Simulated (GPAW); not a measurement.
### A Ru chain with one N atom in line: relaxation, then transmission at several levels

The cell holds 17 atoms: 16 Ru and 1 N. Its edges and angles: a = 9.000 Å, b = 9.000 Å, c = 37.169 Å, α = 90.0°, β = 90.0°, γ = 90.0°. Regions: left lead, 8 atoms (8 Ru); channel, 1 atom (1 N); right lead, 8 atoms (8 Ru). Vacuum lies along a and b. The structure is stacked along c, and the current runs across the ab planes.

```
method                                             : GPAW LCAO, PAW setups; Landauer transmission from Green's functions with principal layers (ASE), zero bias (and 2 further levels or steps)
program                                            : GPAW 26.7.0
settings of one run                                : DZP basis, PBE, grid spacing 0.18 Å, smearing width 0.1 eV, energies (-2, 2, 0.025) eV, broadening 0.0001 eV, 1×1×2 SCF mesh, 10 k-points along the leads, period 11.25 Å, temperature 300 K, bias (0.1, 0.2, 0.5, 1, 1.5, 2) V
cost                                               : 7 runs, 54 min in all on 1 thread of Arm Neoverse V1, shared host (the runs of this entry)
notes                                              : The leads kept an estimated spacing and the cell its length, so the junction may be under some tension or compression. The geometry comes from the orbital basis, which tends to overbind, and kept the symmetry of the start, so a structure of lower symmetry may lie lower. The run had no spin polarisation, so a magnetic state, which chains and small molecules with open shells often have, wasn’t tested. The currents use the zero-bias T(E) throughout, which holds only while the bias is small against the distance to the nearest feature.
conductance                                        : 2.77 G₀
transmission at the Fermi level, mean of the spins : 2.77
```

In the dzp basis the junction conducts 2.77 G₀ at 300 K, with T = 2.77 a spin at the Fermi level; the sz basis reaches that conductance within 10 %. Relaxation moved atoms by up to 0.077 Å and took the conductance from 3.10 to 2.77 G₀, as a ratio a larger change than the step from dzp to the minimal basis.

[Logs are printed without paths, hosts, clocks, repeated set-up lines and the standing remarks that a program may print on its own settings, such as how far it seeks lower states.]

[Hosts, paths, dates, database ids (printed as entryN), source tags and the programs' standing remarks are cut or masked in the printed files.]
